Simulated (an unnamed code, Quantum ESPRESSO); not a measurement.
# Pd: work function by face, part 3 of 6

Wanted: work functions of Pd face by face, under two functionals.

Quantum ESPRESSO 7.5; plane-wave DFT, PBE, GBRV ultrasoft pseudopotentials; geometry and cross-check by the unnamed code with PAW datasets.

So far. Step 2 (Relaxation with the unnamed code of (111)): The relaxation lowers the energy by 6 meV an atom. Held were the atoms numbered 3; the forces quoted are those on the free ones. Step 6 (Potential by pp.x of (111)): On (111) the work function under PBEsol lies +0.13 eV from PBE's.

## (7) Relaxation with the unnamed code of (100)

Level of this step: plane-wave DFT, PBE, unnamed-code PAW (unnamed code).

The input, input.yaml:

```yaml
crystal:
  lattice:
    - [2.7506453788, 0.0, 0.0]
    - [0.0, 2.7506453788, 0.0]
    - [0.0, 0.0, 23.78]
  atoms:
    - { symbol: Pd, position: [0.0, 0.0, 0.3364171573] }
    - { symbol: Pd, position: [0.5, 0.5, 0.4182085786] }
    - { symbol: Pd, position: [0.0, 0.0, 0.5] }
    - { symbol: Pd, position: [0.5, 0.5, 0.5817914214] }
    - { symbol: Pd, position: [0.0, 0.0, 0.6635828427] }
kpoints:
  mp_grid: { grid: [12, 12, 1] }
hamiltonian:
  xc: pbe
scf:
  occupations: { method: fermi_dirac, width: 0.1 }
  convergence: { dr2_threshold: 1.0e-08 }
efield:
  axis: 3
  dipole_correction: true
  ramp_position: 0.97
  ramp_width: 0.04
relax:
  f_tol: 0.01
  constraints: [{ sites: [2] }]
output:
  write_potential: true
  write_density: true
  volumetric_format: npy
```

Run with:

```bash
dft run input.yaml --threads 4 --pin off --max-ram 8192MiB --backend cpu --events-out ev --progress --plain --runs-dir out
```

Numbers of over 12 decimals in the logs are rounded to 6 here.

What it wrote:

```text
[...]
Crystal: 5 atoms, lattice volume = 179.921 Å³
Basis set: ecut = 420 eV, 3579 PW (Γ), exchange–correlation on 40×40×320 points (8 copies of the dense FFT grid, shifted against one another)
Bands: 54, of which v1, the nominal top of the filled ones, is band 45 counted from 1 (44 counted from 0)
Symmetry: 8 space group operations
k-points: 28 of 144
[...]
SCF iter   1: F=—  HF=-34862.991017 eV  |F-HF|=—  |Δ(HF+E_count)|=         —  Δρ=1.18e-2  dr2=2.03e0  ethr=1.77e-3  p=-0.000 e·Å  D=-2.00e-4 V/Å  ΔV_dip=0.00 eV  dr2_dipole=5.52e-5  V_vac-E_F(+/−)=4.77/4.77 eV  ⟨swp⟩=7.8  Hψ=6330  notcnv=0  defer=11
[...]
SCF iter  11: F=-34862.945245 eV  HF=-34862.945245 eV  |F-HF|=6.99e-9  |Δ(HF+E_count)|=   2.35e-8  Δρ=7.43e-7  dr2=1.27e-9  ethr=1.11e-11  p=-0.000 e·Å  D=-1.55e-6 V/Å  ΔV_dip=0.00 eV  dr2_dipole=1.15e-11  V_vac-E_F(+/−)=5.09/5.09 eV  ⟨swp⟩=9.1  Hψ=9638  notcnv=0
SCF 1 converged in 11 iterations: F = -34862.945245 eV  dr2 = 1.27e-9
[...]
relax step   1: F+E_penalty+E_count = -34862.94524509 eV  Δ(F+E_penalty+E_count) = +0.000e0 eV  max|allowed force component| = 2.083e-1 eV/Å  Δτ_max = 0.0000 Å  (11 SCF iters, accepted)
[...]
SCF iter  11: F=-34862.970167 eV  HF=-34862.970167 eV  |F-HF|=4.72e-9  |Δ(HF+E_count)|=   3.82e-8  Δρ=9.07e-7  dr2=5.61e-9  ethr=1.11e-11  p=0.000 e·Å  D=1.59e-6 V/Å  ΔV_dip=-0.00 eV  dr2_dipole=2.23e-11  V_vac-E_F(+/−)=5.10/5.10 eV  ⟨swp⟩=9.0  Hψ=9767  notcnv=0
SCF 2 converged in 11 iterations: F = -34862.970167 eV  dr2 = 5.61e-9
[...]
relax step   2: F+E_penalty+E_count = -34862.97016701 eV  Δ(F+E_penalty+E_count) = -2.492e-2 eV  max|allowed force component| = 7.620e-2 eV/Å  Δτ_max = 0.1368 Å  (11 SCF iters, accepted)
SCF iter   1: F=—  HF=-34862.978388 eV  |F-HF|=—  |Δ(HF+E_count)|=         —  Δρ=3.28e-3  dr2=1.77e-2  ethr=2.07e-4  p=0.000 e·Å  D=1.38e-6 V/Å  ΔV_dip=-0.00 eV  dr2_dipole=6.35e-11  V_vac-E_F(+/−)=5.08/5.08 eV  ⟨swp⟩=4.2  Hψ=3400  notcnv=0  defer=47
[...]
SCF iter  11: F=-34862.973221 eV  HF=-34862.973221 eV  |F-HF|=1.71e-9  |Δ(HF+E_count)|=   8.68e-9  Δρ=9.19e-7  dr2=2.87e-9  ethr=1.11e-11  p=0.000 e·Å  D=1.12e-6 V/Å  ΔV_dip=-0.00 eV  dr2_dipole=5.05e-11  V_vac-E_F(+/−)=5.10/5.10 eV  ⟨swp⟩=8.1  Hψ=8873  notcnv=0
SCF 3 converged in 11 iterations: F = -34862.973221 eV  dr2 = 2.87e-9
relax step   3: F+E_penalty+E_count = -34862.97322066 eV  Δ(F+E_penalty+E_count) = -3.054e-3 eV  max|allowed force component| = 3.840e-3 eV/Å  Δτ_max = 0.0369 Å  (11 SCF iters, accepted)
NSCF: frozen V_eff on 28 k-points
[...]
SCF converged after 11 iterations
Free energy (F): -34862.973221 eV
[...]
Internal energy: -34862.646169 eV  (E = F + TS)
E sigma→0 (E₀):  -34862.809695 eV
Entropy (-TS):   -0.327052 eV (-65.410 meV/atom)
Fermi energy:    5.113086 eV
Dipole field:    D = 0.000011 V/Å  (p = 0.000011 e·Å, saw-weighted, corrected)
Work function:   Φ+ = 5.0958 eV   Φ− = 5.0961 eV
[...]
--- Forces (eV/Å), atoms counted from 1 ---
  atom   1  Pd     0.00000000     0.00000000    -0.00181043
  atom   2  Pd     0.00000000     0.00000000    -0.00383837
  atom   3  Pd    -0.00000000     0.00000000     0.00000023
  atom   4  Pd    -0.00000000     0.00000000     0.00383956
  atom   5  Pd    -0.00000000     0.00000000     0.00180791
  max |Σ_I F_I| component: 1.10e-6 eV/Å
--- Band table (eV; the first three rows and the last of 28) ---
  k-point 0: bands = [... 41 lower, 4.7137, 4.7190, 4.8095, 4.8095, 5.0418, 5.1103, 5.2480, 5.2480, ... 5 higher]
  k-point 1: bands = [... 41 lower, 4.4820, 4.5778, 4.6958, 4.9381, 4.9411, 5.0480, 5.2693, 5.3089, ... 5 higher]
  k-point 2: bands = [... 41 lower, 4.2172, 4.4073, 4.5704, 4.7687, 4.8392, 5.1082, 5.2355, 5.9731, ... 5 higher]
  k-point 27: bands = [... 41 lower, 5.4955, 5.4963, 5.7998, 5.7998, 9.4180, 9.4180, 11.1903, 11.1903, ... 5 higher]
--- Relaxed structure (3 steps of the walk, 3 accepted, 0 SCFs on fresh bases) ---
  F+E_penalty+E_count = -34862.97322066 eV   max|allowed force component| = 3.840e-3 eV/Å
  atoms:
    - { symbol: Pd, position: [0.0, 0.0, 0.332218] }
    - { symbol: Pd, position: [0.500000, 0.500000, 0.415586] }
    - { symbol: Pd, position: [0.0, 0.0, 0.5] }
    - { symbol: Pd, position: [0.500000, 0.500000, 0.584414] }
    - { symbol: Pd, position: [0, 0.0, 0.667782] }
```

Elapsed: 21 s, on 4 threads of Arm Neoverse V2, shared host; peak memory 0.56 GiB; 80 s of CPU time.

Step by step:

| step | energy less that of the first step (eV) | largest force component (eV/Å) |
| --- | --- | --- |
| 1 | 0.0000 | 0.2083 |
| 2 | -0.0249 | 0.0762 |
| 3 | -0.0280 | 0.0038 |

Forces are held to the 8 operations that the run works with; a distortion that breaks them can't arise in this run.

The atoms that moved most (Å):

| atom | dx | dy | dz | length |
| --- | --- | --- | --- | --- |
| Pd5 | 0.000 | 0.000 | 0.100 | 0.100 |
| Pd1 | 0.000 | 0.000 | -0.100 | 0.100 |
| Pd4 | 0.000 | 0.000 | 0.062 | 0.062 |
| Pd2 | 0.000 | 0.000 | -0.062 | 0.062 |

The relaxation lowers the energy by 6 meV an atom. Held were the atoms numbered 3; the forces quoted are those on the free ones.

Numbers from this step:

```
free energy                     : -34862.9732 eV
energy at zero smearing         : -34862.8097 eV
smearing term TS                : 0.3271 eV
Fermi energy                    : 5.113 eV
symmetry operations             : 8
work function of the upper face : 5.096 eV
work function of the lower face : 5.096 eV
dipole along the normal         : 1.11e-5 e·Å
```

## (8) Self-consistent run of (100), PBE

Level of this step: plane-wave DFT, PBE, GBRV ultrasoft pseudopotentials (Quantum ESPRESSO 7.5).

The input, 100.pbe.in:

```
&control
  prefix = '100.pbe'
  outdir = './out'
  pseudo_dir = './pseudo'
  calculation = 'scf'
  tprnfor = .true.
/
&system
  ibrav = 0
  nat = 5
  ntyp = 1
  ecutwfc = 40
  ecutrho = 200
  occupations = 'smearing'
  smearing = 'mv'
  degauss = 0.02
/
&electrons
  conv_thr = 1e-07
  mixing_beta = 0.4
  electron_maxstep = 120
  mixing_mode = 'local-TF'
/
ATOMIC_SPECIES
  Pd  106.4200  pd_pbe_v1.4.uspp.F.UPF
CELL_PARAMETERS angstrom
  2.75064537880000 0.00000000000000 0.00000000000000
  0.00000000000000 2.75064537880000 0.00000000000000
  0.00000000000000 0.00000000000000 23.78000000000000
ATOMIC_POSITIONS crystal
  Pd  0.000000000000 0.000000000000 0.332218194508
  Pd  0.500000000000 0.500000000000 0.415586101500
  Pd  0.000000000000 0.000000000000 0.500000000000
  Pd  0.500000000000 0.500000000000 0.584413899914
  Pd  0.000000000000 0.000000000000 0.667781813061
K_POINTS automatic
  12 12 1 0 0 0
```

Run with:

```bash
OMP_NUM_THREADS=1 mpirun -n 4 pw.x -nk 4 -in 100.pbe.in > 100.pbe.out
```

What it wrote:

```text
[banner, memory and clock lines left out]
Program PWSCF v.7.5 starts
[citation notice left out]

[...]
Message from routine setup:
[...]
bravais-lattice index     =            0
     lattice parameter (alat)  =       5.1980  a.u.
     unit-cell volume          =    1214.1649 (a.u.)^3
     number of atoms/cell      =            5
     number of atomic types    =            1
     number of electrons       =        80.00
     number of Kohn-Sham states=           48
     kinetic-energy cutoff     =      40.0000  Ry
     charge density cutoff     =     200.0000  Ry
     scf convergence threshold =      1.0E-07
     mixing beta               =       0.4000
     number of iterations used =            8  local-TF  mixing
     Exchange-correlation=  SLA  PW   PBX  PBC
                           (   1   4   3   4   0   0   0)

[...]
PseudoPot. # 1 for Pd read from file:
     ./pseudo/pd_pbe_v1.4.uspp.F.UPF
     Pseudo is Ultrasoft + core correction, Zval = 16.0
     Generated by new atomic code, or converted to UPF format
     Using radial grid of  887 points,  6 beta functions with:
                l(1) =   0
                l(2) =   0
                l(3) =   1
                l(4) =   1
                l(5) =   2
                l(6) =   2
     Q(r) pseudized with  8 coefficients,  rinner =    1.130   1.130   1.130
                                                       1.130   1.130

     atomic species   valence    mass     pseudopotential
     Pd               16.00   106.42000     Pd( 1.00)

     16 Sym. Ops., with inversion, found

[...]
number of k points=    28  Marzari-Vanderbilt smearing, width (Ry)=  0.0200
[...]
Dense  grid:    58047 G-vectors     FFT dimensions: (  24,  24, 216)

     Smooth grid:    41649 G-vectors     FFT dimensions: (  24,  24, 192)

     Initial potential from superposition of free atoms

     starting charge      77.5000, renormalised to      80.0000

     negative rho (up, down):  3.892E-01 0.000E+00
     Starting wfcs are   60 randomized atomic wfcs

     Self-consistent Calculation

     iteration #  1     ecut=    40.00 Ry     beta= 0.40
     Davidson diagonalization with overlap
     ethr =  1.00E-02,  avg # of iterations =  6.5

     negative rho (up, down):  3.899E-01 0.000E+00

     total energy              =    -993.08769100 Ry
     estimated scf accuracy    <      17.92383542 Ry

     iteration #  2     ecut=    40.00 Ry     beta= 0.40
[...]
negative rho (up, down):  3.862E-01 0.000E+00

[...]
total energy              =    -993.31899189 Ry
     estimated scf accuracy    <       1.54287512 Ry

     iteration #  3     ecut=    40.00 Ry     beta= 0.40
[...]
negative rho (up, down):  3.882E-01 0.000E+00

[...]
total energy              =    -993.37556510 Ry
     estimated scf accuracy    <       0.31147327 Ry

     iteration #  4     ecut=    40.00 Ry     beta= 0.40
[...]
negative rho (up, down):  3.887E-01 0.000E+00

[...]
total energy              =    -993.40146796 Ry
     estimated scf accuracy    <       0.06287000 Ry

     iteration #  5     ecut=    40.00 Ry     beta= 0.40
[...]
negative rho (up, down):  3.907E-01 0.000E+00

[...]
total energy              =    -993.40315268 Ry
     estimated scf accuracy    <       0.00718127 Ry

     iteration #  6     ecut=    40.00 Ry     beta= 0.40
[...]
negative rho (up, down):  3.949E-01 0.000E+00

[...]
total energy              =    -993.40324716 Ry
     estimated scf accuracy    <       0.00087568 Ry

[...]
iteration # 10     ecut=    40.00 Ry     beta= 0.40
[...]
negative rho (up, down):  3.918E-01 0.000E+00

[...]
total energy              =    -993.40327668 Ry
     estimated scf accuracy    <       0.00001140 Ry

     iteration # 11     ecut=    40.00 Ry     beta= 0.40
[...]
negative rho (up, down):  3.914E-01 0.000E+00

[...]
total energy              =    -993.40327336 Ry
     estimated scf accuracy    <       0.00000136 Ry

     iteration # 12     ecut=    40.00 Ry     beta= 0.40
[...]
negative rho (up, down):  3.914E-01 0.000E+00

[...]
total energy              =    -993.40327379 Ry
     estimated scf accuracy    <       0.00000030 Ry

     iteration # 13     ecut=    40.00 Ry     beta= 0.40
[...]
negative rho (up, down):  3.914E-01 0.000E+00

[...]
End of self-consistent calculation

          k = 0.0000 0.0000 0.0000 (  5243 PWs)   bands (ev):

   -45.2992 -45.1561 -45.1147 -45.1147 -45.0568 -45.0212 -45.0212 -45.0006
   -45.0006 -44.6388 -44.6388 -44.6388 -44.6388 -44.5389 -44.5383  -1.9167
    -0.8914  -0.3611  -0.1062   0.2004   0.2219   0.3254   0.8674   1.4212
     1.6845   2.1995   2.1995   2.7829   2.7829   2.9274   3.0090   3.2869
     3.5620   3.5620   3.6837   3.9629   4.2588   4.2664   4.3643   4.3643
     4.5920   4.6571   4.7910   4.7910   6.1098   7.2531   9.4314   9.9731

          k = 0.0000 0.0833 0.0000 (  5227 PWs)   bands (ev):

   -45.2952 -45.1690 -45.1145 -45.1123 -45.0686 -45.0258 -45.0198 -45.0165
   -45.0004 -44.6530 -44.6530 -44.6378 -44.6378 -44.5375 -44.5371  -1.7556
    -0.7516  -0.2569  -0.0061   0.2921   0.3379   0.4353   0.9464   1.4768
     1.7594   2.1424   2.2327   2.4539   2.7607   2.9360   3.2097   3.2947
     3.3074   3.4330   3.6436   4.0053   4.0261   4.1326   4.2470   4.4895
     4.4918   4.5943   4.8121   4.8558   6.5251   7.7649   9.5728  10.1371

[...]
the Fermi energy is     4.6486 ev

!    total energy              =    -993.40327390 Ry
     estimated scf accuracy    <       0.00000001 Ry
     smearing contrib. (-TS)   =       0.00174350 Ry
     internal energy E=F+TS    =    -993.40501741 Ry

     The total energy is F=E-TS. E is the sum of the following terms:
     one-electron contribution =   -7872.45591008 Ry
     hartree contribution      =    3964.76969513 Ry
     xc contribution           =    -156.64408970 Ry
     ewald contribution        =    3070.92528724 Ry

     convergence has been achieved in  13 iterations

     negative rho (up, down):  3.914E-01 0.000E+00

     Forces acting on atoms (cartesian axes, Ry/au):

     atom    1 type  1   force =     0.00000000    0.00000000   -0.00042436
     atom    2 type  1   force =     0.00000000    0.00000000    0.00009874
     atom    3 type  1   force =     0.00000000    0.00000000    0.00000000
     atom    4 type  1   force =     0.00000000    0.00000000   -0.00009874
     atom    5 type  1   force =     0.00000000    0.00000000    0.00042436

     Total force =     0.000616     Total SCF correction =     0.000626
     SCF correction compared to forces is large: reduce conv_thr to get better values

[...]
```

Read from the output:

| Quantity | Value |
| --- | --- |
| free energy | -13515.9401 eV |
| Fermi energy | 4.649 eV |

## (9) Potential by pp.x of (100)

The input, 100.pbe.pot.in:

```
&inputpp
  prefix = '100.pbe'
  outdir = './out'
  filplot = '100.pbe.pot.dat'
  plot_num = 11
/
```

Run with:

```bash
OMP_NUM_THREADS=1 mpirun -n 4 pp.x -in 100.pbe.pot.in > 100.pbe.pot.out
```

What it wrote:

```text
[banner, memory and clock lines left out]
Program POST-PROC v.7.5 starts
[citation notice left out]

[...]
./out/100.pbe.save/

[...]
negative rho (up, down):  3.914E-01 0.000E+00

     Calling punch_plot, plot_num =  11
     Writing data to file  100.pbe.pot.dat
     Message from routine chdens:
     namelist plot not found or invalid, exiting
```

This step gave:

| Item | Value |
| --- | --- |
| work function of the upper face | 5.121 eV |
| slope of the potential above | 1.64e-4 eV/Å |
| upper vacuum line continued to the top atoms, over the Fermi level | 5.120 eV |
| work function of the lower face | 5.121 eV |
| slope of the potential below | -1.13e-4 eV/Å |
| lower vacuum line continued to the bottom atoms, over the Fermi level | 5.120 eV |

Electrostatic potential energy of an electron; zero at the Fermi level. Potential energy, planar mean against z:

| z (Å) | potential energy, planar mean (eV) |
| --- | --- |
| 0.0 | 5.12 |
| 0.5 | 5.12 |
| 1.0 | 5.12 |
| 1.5 | 5.12 |
| 2.0 | 5.12 |
| 2.5 | 5.12 |
| 3.0 | 5.12 |
| 3.5 | 5.12 |
| 4.0 | 5.12 |
| 4.5 | 5.12 |
| 5.0 | 5.10 |
| 5.5 | 5.05 |
| 6.0 | 4.84 |
| 6.5 | 4.05 |
| 7.0 | 0.549 |
| 7.5 | -6.79 |
| 8.0 | -9.36 |
| 8.5 | -4.39 |
| 9.0 | -1.36 |
| 9.5 | -7.30 |
| 10.0 | -9.42 |
| 10.5 | -4.42 |
| 11.0 | -1.30 |
| 11.5 | -7.28 |
| 12.0 | -9.55 |
| 12.5 | -4.55 |
| 13.0 | -1.24 |
| 13.5 | -7.16 |
| 14.0 | -9.48 |
| 14.5 | -4.58 |
| 15.0 | -1.29 |
| 15.5 | -7.10 |
| 16.0 | -9.28 |
| 16.5 | -3.70 |
| 17.0 | 2.77 |
| 17.5 | 4.53 |
| 18.0 | 4.96 |
| 18.5 | 5.08 |
| 19.0 | 5.11 |
| 19.5 | 5.12 |
| 20.0 | 5.12 |
| 20.5 | 5.12 |
| 21.0 | 5.12 |
| 21.5 | 5.12 |
| 22.0 | 5.12 |
| 22.5 | 5.12 |
| 23.0 | 5.12 |
| 23.5 | 5.12 |

## (10) Ground state of (100), PBEsol

Level of this step: plane-wave DFT, PBEsol, GBRV ultrasoft pseudopotentials (Quantum ESPRESSO 7.5).

100.pbesol.in, as its differences from the input of step 8:

```diff
@@ -1,3 +1,3 @@
 &control
-  prefix = '100.pbe'
+  prefix = '100.pbesol'
   outdir = './out'
@@ -24,3 +24,3 @@
 ATOMIC_SPECIES
-  Pd  106.4200  pd_pbe_v1.4.uspp.F.UPF
+  Pd  106.4200  pd_pbesol_v1.4.uspp.F.UPF
 CELL_PARAMETERS angstrom
```

Run with:

```bash
OMP_NUM_THREADS=1 mpirun -n 4 pw.x -nk 4 -in 100.pbesol.in > 100.pbesol.out
```

What it wrote:

```text
[banner, memory and clock lines left out]
Program PWSCF v.7.5 starts
[...]
Message from routine setup:
[...]
number of electrons       =        80.00
     number of Kohn-Sham states=           48
     kinetic-energy cutoff     =      40.0000  Ry
     charge density cutoff     =     200.0000  Ry
[...]
number of k points=    28  Marzari-Vanderbilt smearing, width (Ry)=  0.0200
[...]
Dense  grid:    58047 G-vectors     FFT dimensions: (  24,  24, 216)
[...]
negative rho (up, down):  3.801E-01 0.000E+00
     Starting wfcs are   60 randomized atomic wfcs
[...]
negative rho (up, down):  3.806E-01 0.000E+00
[...]
estimated scf accuracy    <      17.90698194 Ry
[...]
negative rho (up, down):  3.782E-01 0.000E+00
[...]
estimated scf accuracy    <       1.64459033 Ry
[...]
negative rho (up, down):  3.806E-01 0.000E+00
[...]
estimated scf accuracy    <       0.32032401 Ry
[...]
negative rho (up, down):  3.812E-01 0.000E+00
[...]
estimated scf accuracy    <       0.06161440 Ry
[...]
negative rho (up, down):  3.833E-01 0.000E+00
[...]
estimated scf accuracy    <       0.00669704 Ry
[...]
negative rho (up, down):  3.872E-01 0.000E+00
[...]
estimated scf accuracy    <       0.00076242 Ry
[...]
negative rho (up, down):  3.861E-01 0.000E+00
[...]
estimated scf accuracy    <       0.00013366 Ry
[...]
negative rho (up, down):  3.856E-01 0.000E+00
[...]
estimated scf accuracy    <       0.00006251 Ry
[...]
negative rho (up, down):  3.856E-01 0.000E+00
[...]
estimated scf accuracy    <       0.00004300 Ry
[...]
negative rho (up, down):  3.833E-01 0.000E+00
[...]
estimated scf accuracy    <       0.00004162 Ry
[...]
negative rho (up, down):  3.827E-01 0.000E+00
[...]
estimated scf accuracy    <       0.00000441 Ry
[...]
negative rho (up, down):  3.827E-01 0.000E+00
[...]
estimated scf accuracy    <       0.00000117 Ry
[...]
negative rho (up, down):  3.827E-01 0.000E+00
[...]
the Fermi energy is     4.5085 ev
!    total energy              =    -993.05668646 Ry
     estimated scf accuracy    <       0.00000009 Ry
     smearing contrib. (-TS)   =       0.00158737 Ry
     internal energy E=F+TS    =    -993.05827384 Ry
[...]
one-electron contribution =   -7872.62109318 Ry
     hartree contribution      =    3964.06499532 Ry
     xc contribution           =    -155.42746322 Ry
     ewald contribution        =    3070.92528724 Ry
     convergence has been achieved in  13 iterations
     negative rho (up, down):  3.827E-01 0.000E+00
[...]
Total force =     0.024091     Total SCF correction =     0.001331
[...]
```

Numbers from this step:

| Property | Result |
| --- | --- |
| free energy | -13511.2245 eV |
| Fermi energy | 4.508 eV |

## (11) Potential by pp.x of (100)

The input, 100.pbesol.pot.in:

```
&inputpp
  prefix = '100.pbesol'
  outdir = './out'
  filplot = '100.pbesol.pot.dat'
  plot_num = 11
/
```

Run with:

```bash
OMP_NUM_THREADS=1 mpirun -n 4 pp.x -in 100.pbesol.pot.in > 100.pbesol.pot.out
```

Read from the output:

```
work function of the upper face                                       : 5.244 eV
slope of the potential above                                          : 1.44e-4 eV/Å
upper vacuum line continued to the top atoms, over the Fermi level    : 5.244 eV
work function of the lower face                                       : 5.244 eV
slope of the potential below                                          : -9.80e-5 eV/Å
lower vacuum line continued to the bottom atoms, over the Fermi level : 5.244 eV
```

On (100) the work function under PBEsol lies +0.12 eV from PBE's.

[end of part 3 of 6]

[Logs are printed without paths, hosts, clocks, repeated set-up lines and the standing remarks that a program may print on its own settings, such as how far it seeks lower states.]

[Hosts, paths, dates, database ids (printed as entryN), source tags and the programs' standing remarks are cut or masked in the printed files.]

[Maps of the electrostatic potential energy from the unnamed code leave out the sawtooth potential of an applied field or a dipole correction, so their vacuum need not be flat; planar profiles and work functions include it.]
